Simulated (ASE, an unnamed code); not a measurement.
# Be(11-20)/LiH3O2(111) interface (228 atoms): cost and accuracy of settings, part 3 of 3

One fixed geometry of Be(11-20)/LiH3O2(111) interface (228 atoms) is solved on a ladder of settings. A setting counts as converged where the r.m.s. difference of forces stays under 1 % of the r.m.s. force.

unnamed code; Kohn-Sham DFT, PBE, PAW (set soft_2), plane waves.

The cell: 132 Be, 16 Li, 48 H and 32 O. The host structure and its lattice constant were typed by rule, without a check against the phase diagram.

So far. Step 8 (Accuracy high): Forces differ from the reference by 0.01 meV/Å r.m.s., 0.0012 % of their size, well within a tolerance of 1 %. Step 9 (Γ point alone): Forces differ from the reference by 57 meV/Å r.m.s., 6.8 % of their size, far over a tolerance of 1 %; the energy by -11 meV/atom and the pressure by -0.021 GPa. The setting is coarser than the default on purpose.

**11. What the reference run shows**

With the settings judged, the reference run is read for its physics.

Neighbours are counted within 2.73 Å (Be-Be), 2.15 Å (Be-O), 3.47 Å (Be-Li), 1.21 Å (H-O), 2.43 Å (O-Li), 2.93 Å (Li-Li).

Length of the force by element and coordination:

| element | coordination | atoms | mean length of the force (eV/Å) | spread | least | most |
| --- | --- | --- | --- | --- | --- | --- |
| Be | all | 132 | 0.591 | 0.389 | 0.0296 | 1.75 |
| Be | 7 | 13 | 0.780 | 0.279 | 0.428 | 1.33 |
| Be | 8 | 20 | 1.06 | 0.409 | 0.322 | 1.75 |
| Be | 9 | 9 | 1.09 | 0.351 | 0.571 | 1.74 |
| Be | 10 | 2 | 1.34 | 0.142 | 1.20 | 1.49 |
| Be | 11 | 40 | 0.458 | 0.177 | 0.0296 | 0.792 |
| Be | 12 | 48 | 0.332 | 0.155 | 0.0566 | 0.795 |
| H | all | 48 | 1.87 | 0.910 | 0.113 | 3.10 |
| Li | all | 16 | 0.386 | 0.176 | 0.0983 | 0.851 |
| Li | 6 | 6 | 0.375 | 0.0965 | 0.282 | 0.579 |
| Li | 7 | 6 | 0.337 | 0.173 | 0.0983 | 0.574 |
| Li | 8 | 1 | 0.851 | 0 | 0.851 | 0.851 |
| Li | 9 | 3 | 0.353 | 0.0936 | 0.221 | 0.429 |
| O | all | 32 | 2.20 | 1.16 | 0.490 | 3.98 |
| O | 3 | 17 | 1.74 | 1.02 | 0.490 | 3.34 |
| O | 4 | 15 | 2.71 | 1.09 | 0.846 | 3.98 |

By region:

| region | atoms | mean length of the force (eV/Å) |
| --- | --- | --- |
| Be | 132 | 0.591 |
| LiH3O2 | 96 | 1.73 |

Density of states as counts of states in windows of 1 eV (from the Fermi level), total and the larger projections:

| from (eV) | to (eV) | total | Be s | O p | H s |
| --- | --- | --- | --- | --- | --- |
| -10 | -9 | 30.9 | 7.5 | 16.1 | 6.5 |
| -9 | -8 | 38.9 | 18.7 | 13.8 | 3.3 |
| -8 | -7 | 52.1 | 15.4 | 27.8 | 4.1 |
| -7 | -6 | 35.5 | 21.9 | 10.0 | 0.6 |
| -6 | -5 | 52.2 | 22.0 | 24.8 | 0.1 |
| -5 | -4 | 62.9 | 23.1 | 29.4 | 0.3 |
| -4 | -3 | 59.0 | 18.2 | 24.4 | 0.2 |
| -3 | -2 | 42.9 | 17.8 | 4.4 | 0.3 |
| -2 | -1 | 41.9 | 10.1 | 2.1 | 0.9 |
| -1 | 0 | 23.1 | 4.5 | 0.8 | 0.7 |
| 0 | 1 | 31.4 | 8.3 | 2.3 | 3.4 |
| 1 | 2 | 48.3 | 13.1 | 2.0 | 3.3 |
| 2 | 3 | 45.2 | 10.9 | 2.0 | 3.9 |
| 3 | 4 | 44.3 | 7.5 | 2.3 | 5.1 |
| 4 | 5 | 63.8 | 9.4 | 1.6 | 4.2 |

The curve was stored every 0.10 eV, coarse against its broadening of 0.08 eV, so these counts are rough.

Between -26 and -10 eV lie 80 more states.

The stored curve holds about 520 of the 552 electrons; the rest, give or take the few that broadening carries across the Fermi level, lie in deeper levels below its range.

The levels nearest the highest filled one (over half full), pooled over k-points and spins:

| level less the highest filled one (eV) | occupation |
| --- | --- |
| -0.241 | 2 |
| -0.0787 | 2 |
| -0.0323 | 1.99 |
| -0.0104 | 1.86 |
| -0.0014 | 1.66 |
| 0 | 1.62 |
| 0.0243 | 0.622 |
| 0.0365 | 0.239 |
| 0.155 | 0 |
| 0.219 | 0 |
| 0.222 | 0 |
| 0.259 | 0 |

Planar average of the electrostatic potential energy along the normal, with the Fermi level as zero, after a running mean with a triangular window 4 Å wide at its base:

| height (Å) | potential energy (eV) |
| --- | --- |
| 0.0 | -4.71 |
| 0.4 | -5.59 |
| 0.7 | -6.13 |
| 1.2 | -6.67 |
| 1.5 | -6.80 |
| 1.9 | -6.89 |
| 2.2 | -6.95 |
| 2.6 | -6.96 |
| 2.9 | -6.95 |
| 3.4 | -6.96 |
| 3.7 | -6.92 |
| 4.1 | -6.83 |
| 4.5 | -6.66 |
| 4.8 | -6.34 |
| 5.3 | -5.51 |
| 5.6 | -4.84 |
| 6.0 | -3.65 |
| 6.3 | -2.81 |
| 6.7 | -1.87 |
| 7.0 | -1.60 |
| 7.5 | -1.65 |
| 7.8 | -1.85 |
| 8.2 | -2.25 |
| 8.5 | -2.52 |
| 8.9 | -2.75 |
| 9.4 | -2.78 |
| 9.7 | -2.79 |
| 10.1 | -2.83 |
| 10.4 | -2.78 |
| 10.8 | -2.60 |
| 11.1 | -2.49 |
| 11.6 | -2.42 |
| 11.9 | -2.43 |
| 12.3 | -2.78 |
| 12.6 | -3.33 |
| 13.0 | -4.38 |

Valence density in the ca plane at fractional y = 0.123, with atoms of Be and Li and H and O within 0.2 Å of it. It is the smooth field of the valence electrons, not physical close to the nuclei.

Ten steps, logarithmic in the rise over the least value, from '0' (0.0 e/Å³) to '9' (6.1 e/Å³), each cell a mean:
```
33333333333333333221111122221111111223
33333333333333333221111112221235765323
23333332333332333221111111111248997432
33333333333333333221111233211125664322
33333333333333333222112366642111111122
33323333332333332222111357753211111122
33333333333333333332111135542111111122
33333333333333333322111111111111111122
23333333333333333332233321111223531122
23333333333333333332355532112343211112
23333333333333333332233347612232111112
23333333333333333332111258812010101112
23333333333333333322111122221111111112
33333333333333333322111111221235664322
33333333333333333322111111111248997432
33333333333333333322111244221124654322
33333333333333333322112366542111111122
33333333333333333222111357753111111123
33333333333333333221111135532111111223
33333333333333333211111111111111212233
33333333333333333211223321111224542233
33333333333333333222345532123343321233
33333333333333333211233347612332111233
33333333333333333211111258712010101123
```
Columns run along c (13.2 Å), rows up along a (18.4 Å). Atoms in or near the plane, at fractional coordinates: Be at (0.00, 0.88), Be at (0.17, 0.88), Be at (0.35, 0.88), Be at (0.09, 0.77), Be at (0.26, 0.77), Be at (0.43, 0.77), Li at (0.66, 0.03), H at (0.68, 0.23), H at (0.64, 0.81), O at (0.85, 0.89), Li at (0.67, 0.53), H at (0.68, 0.73), H at (0.64, 0.32), O at (0.85, 0.39).

Electrostatic potential energy in the ca plane at fractional y = 0.123, with atoms of Be and Li and H and O within 0.2 Å of it. With pseudopotentials it is smooth inside the atoms' cores, unlike the true potential.

Ten even steps from '0' (-30 eV) to '9' (8 eV), each cell a mean:
```
98888888888888888889999998999999999999
78888877888876788999999999999997568998
01688400388710069999999999999991003861
35788744688864578999999867999997668875
98533688743588863368999722689999999999
98300588610178830048999984279999999999
88878888877888888889999984279999999999
88888888888888888999999999999998888988
99888899988899988889999999999986468999
99766899865789976579998899999998889999
99877899877889987789999864579999999999
99766899865689975578999852368999999999
98301588610178840048999998899999999999
98767888876788887689999999999997458999
35898744788864589999999999999981004975
46888755788865688999999866899998668985
98755788865688875578999721689999999999
98755788865689875578999984389999999999
67888766888876789999999984389999999987
02788400488720069999999999999998888861
67899866899876689999999999999986468887
67899877889887789999998999999998789987
57899866789876689999999975589999999986
88999888899988899999999841269999999998
```
Columns run along c (13.2 Å; values clipped at the 3rd and 97th percentile), rows up along a (18.4 Å). Atoms in or near the plane, at fractional coordinates: Be at (0.00, 0.88), Be at (0.17, 0.88), Be at (0.35, 0.88), Be at (0.09, 0.77), Be at (0.26, 0.77), Be at (0.43, 0.77), Li at (0.66, 0.03), H at (0.68, 0.23), H at (0.64, 0.81), O at (0.85, 0.89), Li at (0.67, 0.53), H at (0.68, 0.73), H at (0.64, 0.32), O at (0.85, 0.39).

Forces differ by site in this geometry: Be atoms with 9 neighbours bear 1.1 eV/Å on average, against 0.33 eV/Å for those with 12.

**12. Structure statistics**

Bonds and neighbours are counted at the geometry of the runs.

Density 1.50 g/cm³, 9.019 Å³ an atom.

g(r), total and by pair (bins of 0.2 Å):

| r (Å) | total | Be-Be | Be-H | Be-O | Be-Li | H-H | H-O |
| --- | --- | --- | --- | --- | --- | --- | --- |
| 0.90 | 0.36 | 0.00 | 0.00 | 0.00 | 0.00 | 0.00 | 6.15 |
| 1.10 | 1.02 | 0.00 | 0.00 | 0.00 | 0.00 | 0.00 | 17.38 |
| 1.30 | 0.00 | 0.00 | 0.00 | 0.00 | 0.00 | 0.00 | 0.00 |
| 1.50 | 0.08 | 0.00 | 0.00 | 0.00 | 0.00 | 1.72 | 0.00 |
| 1.70 | 0.25 | 0.00 | 0.00 | 0.00 | 0.00 | 2.69 | 2.25 |
| 1.90 | 0.72 | 0.00 | 0.03 | 0.27 | 0.00 | 6.06 | 0.48 |
| 2.10 | 0.70 | 1.07 | 0.03 | 0.09 | 0.00 | 5.21 | 0.00 |
| 2.30 | 3.91 | 11.12 | 0.12 | 0.18 | 0.21 | 0.00 | 0.81 |
| 2.50 | 0.49 | 0.00 | 0.21 | 0.28 | 0.38 | 1.81 | 0.00 |
| 2.70 | 0.47 | 0.00 | 0.32 | 0.19 | 0.16 | 0.00 | 3.04 |
| 2.90 | 0.59 | 0.00 | 0.35 | 0.21 | 0.32 | 1.58 | 4.97 |
| 3.10 | 1.17 | 1.77 | 0.31 | 0.34 | 0.24 | 2.14 | 2.58 |
| 3.30 | 0.99 | 1.06 | 0.32 | 0.62 | 0.36 | 4.04 | 1.12 |
| 3.50 | 0.73 | 0.71 | 0.42 | 0.38 | 0.45 | 0.94 | 1.61 |
| 3.70 | 0.57 | 0.25 | 0.44 | 0.44 | 0.45 | 0.93 | 2.06 |
| 3.90 | 2.03 | 4.62 | 0.47 | 0.36 | 0.50 | 0.48 | 1.28 |
| 4.10 | 0.76 | 0.24 | 0.55 | 0.50 | 0.59 | 2.38 | 3.04 |
| 4.30 | 1.58 | 3.13 | 0.58 | 0.59 | 0.54 | 1.38 | 1.17 |
| 4.50 | 0.77 | 0.84 | 0.53 | 0.62 | 0.44 | 1.22 | 1.27 |
| 4.70 | 0.64 | 0.14 | 0.58 | 0.80 | 0.70 | 1.16 | 0.59 |
| 4.90 | 0.50 | 0.00 | 0.68 | 0.72 | 0.58 | 1.33 | 0.55 |
| 5.10 | 1.00 | 1.60 | 0.79 | 0.68 | 0.76 | 1.14 | 0.79 |
| 5.30 | 1.18 | 1.73 | 0.79 | 0.71 | 0.74 | 0.65 | 2.19 |
| 5.50 | 1.12 | 1.59 | 0.79 | 0.85 | 0.91 | 1.03 | 0.73 |
| 5.70 | 1.00 | 0.55 | 0.83 | 0.87 | 0.85 | 2.50 | 2.53 |
| 5.90 | 1.15 | 1.52 | 0.92 | 0.86 | 0.82 | 1.15 | 1.42 |
| 6.10 | 1.32 | 1.94 | 0.93 | 0.93 | 1.06 | 1.43 | 0.87 |
| 6.30 | 0.74 | 0.37 | 0.97 | 0.97 | 1.00 | 1.20 | 0.53 |

Bonds by pair of elements; cutoffs follow the first minimum of g(r), held within bounds set by covalent radii, and pairs that aren't listed don't count as bonded:

| pair A-B | cutoff (Å) | bonds | mean length (Å) | spread (Å) | shortest (Å) | B about A | A about B |
| --- | --- | --- | --- | --- | --- | --- | --- |
| Be-Be | 2.73 | 660 | 2.25 | 0.04 | 2.16 | 10 | 10 |
| Be-O | 2.15 | 7 | 1.94 | 0.1 | 1.81 | 0.053 | 0.219 |
| Be-Li | 3.47 | 41 | 3.00 | 0.361 | 2.33 | 0.311 | 2.56 |
| H-O | 1.21 | 48 | 1.05 | 0.049 | 0.958 | 1 | 1.5 |
| O-Li | 2.43 | 56 | 1.97 | 0.035 | 1.88 | 1.75 | 3.5 |
| Li-Li | 2.93 | 8 | 2.50 | 0.013 | 2.48 | 1 | 1 |

How many atoms have how many bonded neighbours:

| element | mean | 1 | 3 | 4 | 6 | 7 | 8 | 9 | 10 | 11 | 12 |
| --- | --- | --- | --- | --- | --- | --- | --- | --- | --- | --- | --- |
| Be | 10.4 | 0 | 0 | 0 | 0 | 13 | 20 | 9 | 2 | 40 | 48 |
| H | 1 | 48 | 0 | 0 | 0 | 0 | 0 | 0 | 0 | 0 | 0 |
| Li | 7.06 | 0 | 0 | 0 | 6 | 6 | 1 | 3 | 0 | 0 | 0 |
| O | 3.47 | 0 | 17 | 15 | 0 | 0 | 0 | 0 | 0 | 0 | 0 |

Hydrogen bonds between water molecules (O–O under 3.5 Å, H–O···O angle under 30°):

| hydrogen bonds to other water | molecules |
| --- | --- |
| 0 | 16 |

First shells of the ions:

| ion | count | shell | mean number |
| --- | --- | --- | --- |
| Li | 16 | water O within 2.7 A | 1.5 |

With the cutoffs above, 36 % of Be atoms have 12, all H atoms have 1, 38 % of Li atoms have 6 and as many 7 and 53 % of O atoms have 3 bonded neighbours. The 16 water molecules hold 0 hydrogen bonds each to other water on average. Ion shells in this frame: Li 1.5 (water O within 2.7 Å).

Local excerpt of 9 atoms (numbers count through the whole input) about Li134, one of the 16 Li atoms; x, y, z are measured from there.

| atom | x | y | z | distance (Å) | bonds | Fx | Fy | Fz (eV/Å) |
| --- | --- | --- | --- | --- | --- | --- | --- | --- |
| Li134 | 0.00 | 0.00 | 0.00 | 0.00 | 7 | 0.46 | -0.24 | 0.24 |
| O150 | 1.01 | 1.41 | 0.81 | 1.92 | 4 | -0.19 | 3.83 | -1.04 |
| O156 | -1.25 | -1.00 | 1.09 | 1.94 | 3 | 1.36 | 0.38 | 1.10 |
| O203 | 1.40 | -1.42 | -0.40 | 2.03 | 3 | 0.48 | -0.64 | -0.19 |
| Be119 | -0.33 | -0.13 | -2.31 | 2.34 | 8 | 0.20 | -0.23 | -1.73 |
| H139 | 0.22 | 2.22 | 0.86 | 2.39 | 1 | 2.11 | -1.84 | 1.18 |
| H148 | -2.09 | -1.09 | 0.65 | 2.45 | 1 | -0.44 | -0.01 | -0.31 |
| Li136 | 0.11 | -2.41 | 0.70 | 2.52 | 6 | 0.16 | 0.25 | -0.24 |
| H195 | 2.26 | -1.27 | 0.06 | 2.59 | 1 | -0.78 | 0.06 | -0.29 |

The column of bonds counts only the pairs Be-Be within 2.73 Å, Be-O within 2.15 Å, Be-Li within 3.47 Å, H-O within 1.21 Å, O-Li within 2.43 Å, Li-Li within 2.93 Å; other neighbours, such as metal atoms beside each other in a compound, aren't counted, and periodic images can show an atom twice.

**13. Summary of results**

- free energy per atom: -150.9780 eV/atom
- density: 1.503 g/cm³
- pressure: -4.826 GPa
- r.m.s. force component: 0.8318 eV/Å
- wall time of the 8 DFT runs: 15 min

**Reading.** Tightening the reference moves its forces by 0.39 % with a cutoff of 500 eV and 0.0012 % with the preset high at the same cutoff, within the tolerance. No finished run tests a denser k-mesh on its own, so convergence there is open, and in a cell without a clear gap sampling can be the largest error. Of the other numerical variants, support functions medium (0.73 %) stays within 1 % of the reference; cutoff 350 eV (1.4 %) and Γ point alone (6.8 %) lie over 1 %. Among the changes of functional, dispersion, potentials or spin set against this reference, functional r2SCAN (500 eV) moves the forces most, by 154 meV/Å r.m.s. (18 %). At 228 atoms the run with support functions medium takes roughly 2.4 times the time of plane waves (whose run also made extra analyses, so the like-for-like ratio is larger), in 16 SCF cycles against 13. In energy the support functions at preset levels lie below plane waves at 420 eV. Their grid holds more waves than that cutoff, so part of the difference is likely the reference's own basis error.

5 levels are partly filled, by over 2 % (on the run's k-points): no clear gap opens at this level. Levels of broken or missing bonds inside a gap of the host would look the same. Forces differ by site in this geometry: Be atoms with 9 neighbours bear 1.1 eV/Å on average, against 0.33 eV/Å for those with 12. With the cutoffs above, 36 % of Be atoms have 12, all H atoms have 1, 38 % of Li atoms have 6 and as many 7 and 53 % of O atoms have 3 bonded neighbours. The 16 water molecules hold 0 hydrogen bonds each to other water on average.

**Limits.** The geometry was built by rule, was displaced at random and isn't relaxed at this level: its force components are 0.83 eV/Å r.m.s. The stress is far from hydrostatic: its diagonal is -6.3, -5.0, -3.1 GPa, compression counted positive. The pressure of -4.8 GPa belongs to a cell and atoms that aren't relaxed at this level.

Wall times in the study that this comes from, which may hold more runs than are used here (Li4Be33H12O8, 228 atoms), on shared hosts:

| program | run | level | k-mesh | cutoff | hardware | runs | wall time |
| --- | --- | --- | --- | --- | --- | --- | --- |
| ASE | building the cell | – | – | – | 1 thread of Intel Xeon at 2.80GHz (Skylake/Cascade Lake) | 1 | 2 s |
| unnamed code | SCF and DOS | PBE | 1×2×1 | 420 eV | 4 threads of Intel Xeon Platinum 8488C (Sapphire Rapids) | 2 | 76 to 80 s each |
| unnamed code | SCF and DOS | – | 1×2×1 | 420 eV | 4 threads of Intel Xeon Platinum 8488C (Sapphire Rapids) | 1 | 1.8 min |
| unnamed code | SCF and DOS | r2SCAN | 1×2×1 | 500 eV | 4 threads of Intel Xeon Platinum 8488C (Sapphire Rapids) | 1 | 3.6 min |
| unnamed code | SCF | PBE, medium-accuracy support functions | 1×2×1 | 464 eV | 4 threads of Intel Xeon Platinum 8488C (Sapphire Rapids) | 1 | 3.1 min |
| unnamed code | SCF and DOS | PBE | 1×2×1 | 350 eV | 4 threads of Intel Xeon Platinum 8488C (Sapphire Rapids) | 1 | 58 s |
| unnamed code | SCF and DOS | PBE | 1×2×1 | 500 eV | 4 threads of Intel Xeon Platinum 8488C (Sapphire Rapids) | 1 | 2.1 min |
| unnamed code | SCF and DOS (altered settings) | PBE | 1×1×1 | 420 eV | 4 threads of Intel Xeon Platinum 8488C (Sapphire Rapids) | 1 | 29 s |

[Logs are printed without paths, hosts, clocks, repeated set-up lines and the standing remarks that a program may print on its own settings, such as how far it seeks lower states.]

[Hosts, paths, dates, database ids (printed as entryN), source tags and the programs' standing remarks are cut or masked in the printed files.]
